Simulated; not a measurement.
# Calculated records

```
! title: Is AlMoAu in the AlB2 type a stable metal?
! method: DFT PBE, scalar-relativistic, plane waves, PAW; PAW set soft_1
! program: unnamed code
! settings of one run: cutoff 420 eV, 6×6×8 k-mesh, Methfessel-Paxton occupations, smearing width 0.2 eV, 3×3×2 q-mesh, PAW set soft 1
! cost: 7 runs, 6.9 min in all on 4 threads of Arm Neoverse V1, shared host (the runs of this entry)
! notes: The structure was built from a prototype and need not be the compound’s stable phase. The program’s warnings: phonon interpolation lacks quadrupole term and vibrations at or below zero. No spin–orbit coupling, which matters for Au. The structure is a hand-built model. The structure was built by hand as an ordered model, and its stability against other phases was not tested.
! phonon run of the rows without a label of their own: PBE, q 3×3×2, k 6×6×8
! softest mode on the q mesh: -111 cm⁻¹ at q = (0, 0, 0.5)
! highest frequency, solved or plainly interpolated: 325 cm⁻¹
CELL_PARAMETERS angstrom
4.41260 0.00000 0.00000
-2.20630 3.82142 0.00000
0.00000 0.00000 2.88992
ATOMIC_POSITIONS crystal
Mo 0.00000 0.00000 0.00000
Al 0.33333 0.66667 0.50000
Au 0.66667 0.33333 0.50000
```

[Logs are printed without paths, hosts, clocks, repeated set-up lines and the standing remarks that a program may print on its own settings, such as how far it seeks lower states.]

[Hosts, paths, dates, database ids (printed as entryN), source tags and the programs' standing remarks are cut or masked in the printed files.]
